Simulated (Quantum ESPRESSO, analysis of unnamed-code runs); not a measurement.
# KCl (Fm-3m):P_Cl (−2), modes by finite differences (Quantum ESPRESSO)

Aim: the highest vibrational modes at P_Cl in KCl (Fm-3m), charge −2, from forces under small displacements. Model: a cell of 64 host atoms with 1 Cl taken out and 1 P put in.

Program: Quantum ESPRESSO 7.5. Level of theory: Quantum ESPRESSO plane-wave DFT, PBE, GBRV 1.5 PBE potentials; relaxation and finite-displacement force constants of a defect supercell. Results are calculated unless marked as measured.

### Step 1. Set-up

The cell holds 64 atoms: 32 K, 31 Cl and 1 P. Cell: a = 12.704 Å, b = 12.704 Å, c = 12.704 Å, α = 90.0°, β = 90.0°, γ = 90.0°. It derives from KCl. Nearest the centre at fractional (0.250, 0.500, 0.500): P31 at 0.02 Å, K57 at 3.15 Å, K19 at 3.15 Å, K27 at 3.16 Å, K25 at 3.17 Å, K28 at 3.18 Å, K12 at 3.19 Å, Cl32 at 4.47 Å. The cell carries charge −2.

The host's cell was relaxed beforehand at this level; the supercell's shortest repeat is 12.7 Å, and it is sampled at the zone centre.

### Step 2. Relaxation

Harmonic modes want a structure without forces; the start is slightly displaced and has no symmetry.

The input, pw.in:

```
&CONTROL
  calculation = 'relax'
  prefix = 'pwscf'
  outdir = './tmp'
  pseudo_dir = './pseudo'
  tprnfor = .true.
  disk_io = 'low'
  nstep = 90
  forc_conv_thr = 0.00047
  etot_conv_thr = 0.0001
/
&SYSTEM
  ibrav = 0
  nat = 64
  ntyp = 3
  ecutwfc = 45
  ecutrho = 360
  nbnd = 264
  occupations = 'smearing'
  smearing = 'fd'
  degauss = 0.00073499
  tot_charge = -2
  nosym = .true.
/
&ELECTRONS
  conv_thr = 6d-08
  electron_maxstep = 100
  mixing_beta = 0.5
/
&IONS
  ion_dynamics = 'bfgs'
/
ATOMIC_SPECIES
K     39.0983 k_pbe_v1.4.uspp.F.UPF
Cl    35.4500 cl_pbe_v1.4.uspp.F.UPF
P     30.9738 p_pbe_v1.5.uspp.F.UPF
CELL_PARAMETERS angstrom
  12.7039131194    0.0000000000    0.0000000000
   0.0000000000   12.7039131194    0.0000000000
   0.0000000000    0.0000000000   12.7039131194
ATOMIC_POSITIONS crystal
K     -0.0009468714   -0.0015637217   -0.0002932501
K      0.0004964359    0.2513413739    0.2501295346
K      0.2493474680   -0.0009266204    0.2508840730
K      0.2519302514    0.2503220686   -0.0014562387
Cl    -0.0011314607    0.0018892042    0.2502395511
Cl    -0.0020451984    0.2499011767   -0.0013734658
Cl     0.2492569753   -0.0005762073   -0.0008422366
Cl     0.2506533953    0.2499255120    0.2493040358
K      0.0004836752    0.0009798422    0.4980600190
K     -0.0003031312    0.2488419938    0.7497955490
K      0.2484775336    0.0000244299    0.7499552668
K      0.2496406567    0.2487626728    0.4995322028
Cl    -0.0012885741   -0.0016001472    0.7502654132
Cl    -0.0013098522    0.2513818137    0.5008461027
Cl     0.2476411008    0.0003213130    0.4986991607
Cl     0.2500390319    0.2500515180    0.7476521843
K     -0.0002756110    0.4996979788    0.0011358711
K     -0.0013949798    0.7508714345    0.2487024005
K      0.2496088321    0.4990076209    0.2517105729
K      0.2506709111    0.7528712403    0.0007579354
Cl     0.0009977155    0.5009926267    0.2492837504
Cl    -0.0000826853    0.7515944562   -0.0004682228
Cl     0.2502229229    0.4999749406    0.0007193254
Cl     0.2495691382    0.7498201004    0.2502861891
K      0.0001216434    0.4989786933    0.5010576856
K     -0.0015331668    0.7485817966    0.7484857125
K      0.2511417414    0.4995742158    0.7488534599
K      0.2486586557    0.7504972458    0.4987545090
Cl    -0.0015019918    0.5007249653    0.7485870010
Cl    -0.0003807152    0.7499920164    0.4994741754
P      0.2499361292    0.5015807415    0.4993896831
Cl     0.2485130875    0.7478312835    0.7497582248
K      0.4995840766    0.0003130031   -0.0005481515
K      0.4994348531    0.2491483147    0.2493862996
K      0.7501891858   -0.0004490971    0.2501185956
K      0.7522448050    0.2505657133   -0.0018609500
Cl     0.5020468452    0.0004106731    0.2488884370
Cl     0.5010709877    0.2500208467   -0.0007264122
Cl     0.7492519916   -0.0011729832    0.0000568159
Cl     0.7512619931    0.2496161985    0.2504968833
K      0.5022146476   -0.0014341140    0.5003040665
K      0.4996381781    0.2487492955    0.7487887427
K      0.7499819522    0.0005122793    0.7493723314
K      0.7500642210    0.2508527396    0.5003501613
Cl     0.5010256724    0.0005447876    0.7505762071
Cl     0.5021567773    0.2507358031    0.5001528716
Cl     0.7508382580   -0.0010852448    0.4996012589
Cl     0.7509365864    0.2507447942    0.7518282103
K      0.5000123659    0.4982733732    0.0022991895
K      0.5012904207    0.7487499079    0.2516244880
K      0.7500382592    0.4978582244    0.2495036719
K      0.7493991176    0.7518783758   -0.0009352260
Cl     0.4997005442    0.4996732178    0.2495525322
Cl     0.4989207175    0.7502586844    0.0012714248
Cl     0.7507367545    0.4989048660   -0.0013576318
Cl     0.7501404767    0.7491657136    0.2492559391
K      0.4980167199    0.5023030206    0.5010822876
K      0.4988500701    0.7510723589    0.7515851263
K      0.7471785622    0.4993518397    0.7495419051
K      0.7507654190    0.7498565811    0.4997279208
Cl     0.4999310787    0.5021882931    0.7525503722
Cl     0.4993803172    0.7489063480    0.5031792013
Cl     0.7488431777    0.4993229621    0.5000431932
Cl     0.7505705875    0.7512150219    0.7504616419
K_POINTS gamma
```

Launch:

```bash
$ OMP_NUM_THREADS=1 mpirun -n 4 pw.x -in pw.in > pw.out
```

What it wrote:

```text
[shortened: banners, details of potentials and solvers, and blank lines are left out]
     gamma-point specific algorithms are used
     one sub-group per band group will be used
     scalapack distributed-memory algorithm (size of sub-group:  2*  2 procs)
     bravais-lattice index     =            0
     lattice parameter (alat)  =      24.0069  a.u.
     unit-cell volume          =   13835.9552 (a.u.)^3
     number of atoms/cell      =           64
     number of atomic types    =            3
     number of electrons       =       512.00
     number of Kohn-Sham states=          264
     kinetic-energy cutoff     =      45.0000  Ry
     charge density cutoff     =     360.0000  Ry
     scf convergence threshold =      6.0E-08
     mixing beta               =       0.5000
     number of iterations used =            8  plain     mixing
     energy convergence thresh.=      1.0E-04
     force convergence thresh. =      4.7E-04
     Exchange-correlation=  SLA  PW   PBX  PBC
                           (   1   4   3   4   0   0   0)
     nstep                     =           90
     crystal axes: (cart. coord. in units of alat)
               a(1) = (   1.000000   0.000000   0.000000 )
               a(2) = (   0.000000   1.000000   0.000000 )
               a(3) = (   0.000000   0.000000   1.000000 )
     PseudoPot. # 1 for K  read from file:
     k_pbe_v1.4.uspp.F.UPF
     Pseudo is Ultrasoft + core correction, Zval =  9.0
[...]
PseudoPot. # 2 for Cl read from file:
     cl_pbe_v1.4.uspp.F.UPF
     Pseudo is Ultrasoft + core correction, Zval =  7.0
[...]
PseudoPot. # 3 for P  read from file:
     p_pbe_v1.5.uspp.F.UPF
     Pseudo is Ultrasoft + core correction, Zval =  5.0
[...]
atomic species   valence    mass     pseudopotential
     K                 9.00    39.09830     K ( 1.00)
     Cl                7.00    35.45000     Cl( 1.00)
     P                 5.00    30.97380     P ( 1.00)
     No symmetry found
     site n.     atom                  positions (alat units)
         1        K      tau(   1) = (  -0.0009469  -0.0015637  -0.0002933  )
         2        K      tau(   2) = (   0.0004964   0.2513414   0.2501295  )
         3        K      tau(   3) = (   0.2493475  -0.0009266   0.2508841  )
         4        K      tau(   4) = (   0.2519303   0.2503221  -0.0014562  )
[...]
number of k points=     1  Fermi-Dirac smearing, width (Ry)=  0.0007
                       cart. coord. in units 2pi/alat
        k(    1) = (   0.0000000   0.0000000   0.0000000), wk =   2.0000000
     Dense  grid:   798063 G-vectors     FFT dimensions: ( 150, 150, 150)
     Smooth grid:   282174 G-vectors     FFT dimensions: ( 108, 108, 108)
     starting charge     493.8902, renormalised to     512.0000
     Self-consistent Calculation
     iteration #  1     ecut=    45.00 Ry     beta= 0.50
     total energy              =   -2877.20888567 Ry
     estimated scf accuracy    <       5.13170832 Ry
     iteration #  2     ecut=    45.00 Ry     beta= 0.50
     total energy              =   -2877.13981942 Ry
     estimated scf accuracy    <       8.49532484 Ry
     iteration #  3     ecut=    45.00 Ry     beta= 0.50
     total energy              =   -2879.37975328 Ry
     estimated scf accuracy    <       1.30263143 Ry
[...]
c_bands:  1 eigenvalues not converged
[...]
[... 190 further cycles ...]
[...]
estimated scf accuracy    <          6.5E-09 Ry
     iteration #  6     ecut=    45.00 Ry     beta= 0.50
     total energy              =   -2879.41257080 Ry
     estimated scf accuracy    <          1.6E-09 Ry
     iteration #  7     ecut=    45.00 Ry     beta= 0.50
     total energy              =   -2879.41257080 Ry
     estimated scf accuracy    <          9.9E-10 Ry
     iteration #  8     ecut=    45.00 Ry     beta= 0.50
     End of self-consistent calculation
          k = 0.0000 0.0000 0.0000 ( 35208 PWs)   bands (ev):
   -26.8288 -26.8261 -26.8258 -26.8257 -26.8247 -26.8245 -26.7548 -26.7543
   -26.7541 -26.7535 -26.7533 -26.7527 -26.7517 -26.7513 -26.6398 -26.6386
   -26.6383 -26.6373 -26.6370 -26.6365 -26.6362 -26.6358 -26.6355 -26.6348
   -26.6342 -26.6325 -25.7245 -25.7197 -25.7179 -25.7156 -25.7131 -25.7108
[...]
the Fermi energy is     5.5208 ev
!    total energy              =   -2879.41257080 Ry
     estimated scf accuracy    <          3.1E-10 Ry
     smearing contrib. (-TS)   =      -0.00000000 Ry
     internal energy E=F+TS    =   -2879.41257080 Ry
     The total energy is F=E-TS. E is the sum of the following terms:
     one-electron contribution =    -994.29461158 Ry
     hartree contribution      =     648.09143377 Ry
     xc contribution           =    -592.51784057 Ry
     ewald contribution        =   -1940.69155242 Ry
     convergence has been achieved in   8 iterations
     Forces acting on atoms (cartesian axes, Ry/au):
     atom    1 type  1   force =     0.00014284    0.00004257   -0.00005797
     atom    2 type  1   force =    -0.00014714   -0.00026916   -0.00013849
     atom    3 type  1   force =     0.00001692   -0.00002004   -0.00035956
     atom    4 type  1   force =    -0.00004236   -0.00032007    0.00020941
[...]
Total force =     0.002298     Total SCF correction =     0.000090
     Energy error            =      1.3E-05 Ry
     Gradient error          =      7.8E-04 Ry/Bohr
     number of scf cycles    =  15
     number of bfgs steps    =  14
     energy             old  =   -2879.4125577400 Ry
     energy             new  =   -2879.4125708014 Ry
     CASE: energy            _new < energy            _old
     new trust radius        =       0.0036182051 bohr
     new conv_thr            =       0.0000000006 Ry
ATOMIC_POSITIONS (crystal)
K                0.0010656182        0.0000321661       -0.0003376321
K                0.0047349980        0.2548420695        0.2540675002
K                0.2499964932       -0.0000827805        0.2514952838
K                0.2503378773        0.2518658712       -0.0008206831
[...]
Self-consistent Calculation
     iteration #  1     ecut=    45.00 Ry     beta= 0.50
     total energy              =   -2879.41258075 Ry
     estimated scf accuracy    <       0.00000291 Ry
     iteration #  2     ecut=    45.00 Ry     beta= 0.50
     total energy              =   -2879.41258224 Ry
     estimated scf accuracy    <       0.00000054 Ry
     iteration #  3     ecut=    45.00 Ry     beta= 0.50
     total energy              =   -2879.41258258 Ry
     estimated scf accuracy    <       0.00000009 Ry
     iteration #  4     ecut=    45.00 Ry     beta= 0.50
     total energy              =   -2879.41258264 Ry
     estimated scf accuracy    <       0.00000002 Ry
     iteration #  5     ecut=    45.00 Ry     beta= 0.50
     total energy              =   -2879.41258265 Ry
     estimated scf accuracy    <          2.7E-09 Ry
     iteration #  6     ecut=    45.00 Ry     beta= 0.50
     End of self-consistent calculation
          k = 0.0000 0.0000 0.0000 ( 35208 PWs)   bands (ev):
   -26.8288 -26.8260 -26.8258 -26.8258 -26.8246 -26.8245 -26.7547 -26.7546
   -26.7541 -26.7540 -26.7531 -26.7524 -26.7523 -26.7519 -26.6384 -26.6374
   -26.6369 -26.6358 -26.6355 -26.6353 -26.6351 -26.6348 -26.6346 -26.6336
   -26.6331 -26.6316 -25.7239 -25.7198 -25.7190 -25.7177 -25.7152 -25.7146
[...]
the Fermi energy is     5.5190 ev
!    total energy              =   -2879.41258266 Ry
     estimated scf accuracy    <          3.4E-10 Ry
     smearing contrib. (-TS)   =      -0.00000000 Ry
     internal energy E=F+TS    =   -2879.41258266 Ry
     The total energy is F=E-TS. E is the sum of the following terms:
     one-electron contribution =    -994.32372081 Ry
     hartree contribution      =     648.10848718 Ry
     xc contribution           =    -592.51875428 Ry
     ewald contribution        =   -1940.67859475 Ry
     convergence has been achieved in   6 iterations
     Forces acting on atoms (cartesian axes, Ry/au):
     atom    1 type  1   force =     0.00012325    0.00003170   -0.00004900
     atom    2 type  1   force =    -0.00016560   -0.00028213   -0.00016025
     atom    3 type  1   force =     0.00001137    0.00000768   -0.00028943
     atom    4 type  1   force =    -0.00003746   -0.00027182    0.00018317
[...]
Total force =     0.001997     Total SCF correction =     0.000036
     Energy error            =      1.2E-05 Ry
     Gradient error          =      4.1E-04 Ry/Bohr
     bfgs converged in  16 scf cycles and  15 bfgs steps
     (criteria: energy <  1.0E-04 Ry, force <  4.7E-04 Ry/Bohr)
     End of BFGS Geometry Optimization
     Final energy             =   -2879.4125826567 Ry
Begin final coordinates
ATOMIC_POSITIONS (crystal)
K                0.0010656182        0.0000321661       -0.0003376321
K                0.0047349980        0.2548420695        0.2540675002
K                0.2499964932       -0.0000827805        0.2514952838
K                0.2503378773        0.2518658712       -0.0008206831
[...]
End final coordinates
   JOB DONE.
```

Wall time 55 min (4 MPI ranks of Arm Neoverse V2, shared host); peak memory 4.7 GiB.

The steps of the relaxation:

```csv
step,energy less that of the first step (eV)
0,0.0000
1,-0.0798
2,-0.1637
3,-0.2821
4,-0.4423
5,-0.6410
6,-0.8216
7,-0.8414
8,-0.8429
9,-0.8448
10,-0.8476
11,-0.8509
12,-0.8521
13,-0.8524
14,-0.8525
15,-0.8527
```

The atoms that moved most (Å):

```csv
atom,dx,dy,dz,length
Cl32,0.009,0.149,0.130,0.198
Cl16,-0.001,-0.131,0.145,0.195
Cl62,0.132,0.139,-0.026,0.193
Cl29,-0.117,-0.014,0.141,0.184
Cl21,-0.138,-0.007,-0.120,0.183
Cl24,0.004,0.127,-0.128,0.180
Cl8,-0.003,-0.127,-0.126,0.179
Cl30,-0.123,0.128,-0.002,0.178
```

From the first step to the last the energy fell by 0.853 eV, and the largest move was 0.20 Å (Cl32 and 1 other atom alike).

### Step 3. Displaced atoms

Forces at +u and −u give one row of force constants by a central difference; the threshold is tighter, since small differences of forces are read.

7 atoms, those nearest to the centre (K12, K19, K25, K27, K28, P31 and K57) are moved by ±0.015 Å along x, y and z, one at a time: 42 runs. The first:

The input, pw.in:

```
&CONTROL
  calculation = 'scf'
  prefix = 'pwscf'
  outdir = './tmp'
  pseudo_dir = './pseudo'
  tprnfor = .true.
  disk_io = 'low'
/
&SYSTEM
  ibrav = 0
  nat = 64
  ntyp = 3
  ecutwfc = 45
  ecutrho = 360
  nbnd = 264
  occupations = 'smearing'
  smearing = 'fd'
  degauss = 0.00073499
  tot_charge = -2
  nosym = .true.
/
&ELECTRONS
  conv_thr = 1d-09
  electron_maxstep = 100
  mixing_beta = 0.5
  startingpot = 'file'
  startingwfc = 'file'
/
ATOMIC_SPECIES
K     39.0983 k_pbe_v1.4.uspp.F.UPF
Cl    35.4500 cl_pbe_v1.4.uspp.F.UPF
P     30.9738 p_pbe_v1.5.uspp.F.UPF
CELL_PARAMETERS angstrom
  12.7039131194    0.0000000000    0.0000000000
   0.0000000000   12.7039131194    0.0000000000
   0.0000000000    0.0000000000   12.7039131194
ATOMIC_POSITIONS crystal
K      0.0010656182    0.0000321661   -0.0003376321
K      0.0047349980    0.2548420695    0.2540675002
[... 9 atom lines left out ...]
K      0.2513246981    0.2612361385    0.4994282469
[... 6 atom lines left out ...]
K      0.2499164187    0.4999193271    0.2612888870
[... 7 atom lines left out ...]
K      0.2497230186    0.4998681407    0.7387127993
K      0.2492887960    0.7386729261    0.4998338924
[... 2 atom lines left out ...]
P      0.2496135410    0.5001318922    0.4999745285
[... 25 atom lines left out ...]
K      0.4882923345    0.5004606244    0.5007038723
[... 6 atom lines left out ...]
Cl     0.7494696623    0.7518316150    0.7515634942
K_POINTS gamma
```

What it wrote:

```text
[shortened: banners, details of potentials and solvers, and blank lines are left out]
[banner, memory and clock lines left out]
     gamma-point specific algorithms are used
     one sub-group per band group will be used
     bravais-lattice index     =            0
     lattice parameter (alat)  =      24.0069  a.u.
     unit-cell volume          =   13835.9552 (a.u.)^3
     number of atoms/cell      =           64
     number of atomic types    =            3
     number of electrons       =       512.00
     number of Kohn-Sham states=          264
     kinetic-energy cutoff     =      45.0000  Ry
     charge density cutoff     =     360.0000  Ry
     scf convergence threshold =      1.0E-09
     mixing beta               =       0.5000
     number of iterations used =            8  plain     mixing
     Exchange-correlation=  SLA  PW   PBX  PBC
                           (   1   4   3   4   0   0   0)
     crystal axes: (cart. coord. in units of alat)
[...]
The initial density is read from file :
     ./tmp/pwscf.save/charge-density
     Self-consistent Calculation
     iteration #  1     ecut=    45.00 Ry     beta= 0.50
     total energy              =   -2879.40528011 Ry
     estimated scf accuracy    <       0.03169660 Ry
     iteration #  2     ecut=    45.00 Ry     beta= 0.50
[...]
total energy              =   -2879.41257195 Ry
     estimated scf accuracy    <          4.1E-09 Ry
     iteration # 11     ecut=    45.00 Ry     beta= 0.50
[...]
k = 0.0000 0.0000 0.0000 ( 35208 PWs)   bands (ev):
   -26.8289 -26.8262 -26.8258 -26.8258 -26.8245 -26.8245 -26.7565 -26.7556
[...]
the Fermi energy is     5.5190 ev
!    total energy              =   -2879.41257195 Ry
     estimated scf accuracy    <          5.6E-10 Ry
[...]
convergence has been achieved in  11 iterations
     Forces acting on atoms (cartesian axes, Ry/au):
     atom    1 type  1   force =     0.00012069    0.00003306   -0.00005096
[...]
Total force =     0.002143     Total SCF correction =     0.000107
```

The job ended after 2.8 min (4 MPI ranks; peak memory 4.2 GiB).

Force on P31 when it is itself moved (eV/Å):

```csv
move,Fx,Fy,Fz
−x,0.0615,-0.0102,0.0014
+x,-0.0638,-0.0100,0.0013
−y,-0.0012,0.0525,0.0014
+y,-0.0011,-0.0726,0.0013
−z,-0.0011,-0.0101,0.0640
+z,-0.0012,-0.0101,-0.0613
```

The 42 runs took 2 h together.

### Step 4. The modes

The force constants among the moved atoms are symmetrised, corrected on the diagonal by the sum over all atoms, weighted by the masses and diagonalised.

Frequencies (cm⁻¹): 70, 72, 72, 73, 73, 75, 84, 85, 85, 101, 101, 103, 103, 104, 104, 140, 141, 159, 220, 220, 221.

The highest, neighbours within 1.3 cm⁻¹ together:

```csv
mode (cm⁻¹),modes,mostly on,share
220,3,P31,0.71
159,1,6 K atoms,1.00
140,2,6 K atoms,1.00
104,4,6 K atoms,0.94
101,2,6 K atoms,0.99
```

### Step 5. Summary of results

```json
{"atoms displaced": "7", "highest modes": "220 (3 modes), 159, 140 (2 modes), 104 (4 modes) cm⁻¹", "highest mode lies on": "P31, share 0.71"}
```

**Reading.** The highest mode lies at 220 cm⁻¹, with a share of 0.71 on P31. In the relaxed cell the nearest neighbours of P31 are K28 at 3.03 Å, K57 at 3.03 Å and K19 at 3.03 Å. The host's spectrum isn't part of this session; modes inside it are discrete here only because the other atoms are held. The runs told in this session's steps took 3 h of wall time together, on 4 MPI ranks. Limits: harmonic modes at zero temperature, one cell at the zone centre, and PBE's own bond lengths, which move frequencies by a few per cent; hydrogen in a bridge or a short hydrogen bond is strongly anharmonic, and modes on the outer displaced atoms depend on the cut.

[Logs are printed without paths, hosts, clocks, repeated set-up lines and the standing remarks that a program may print on its own settings, such as how far it seeks lower states.]

[Hosts, paths, dates, database ids (printed as entryN), source tags and the programs' standing remarks are cut or masked in the printed files.]
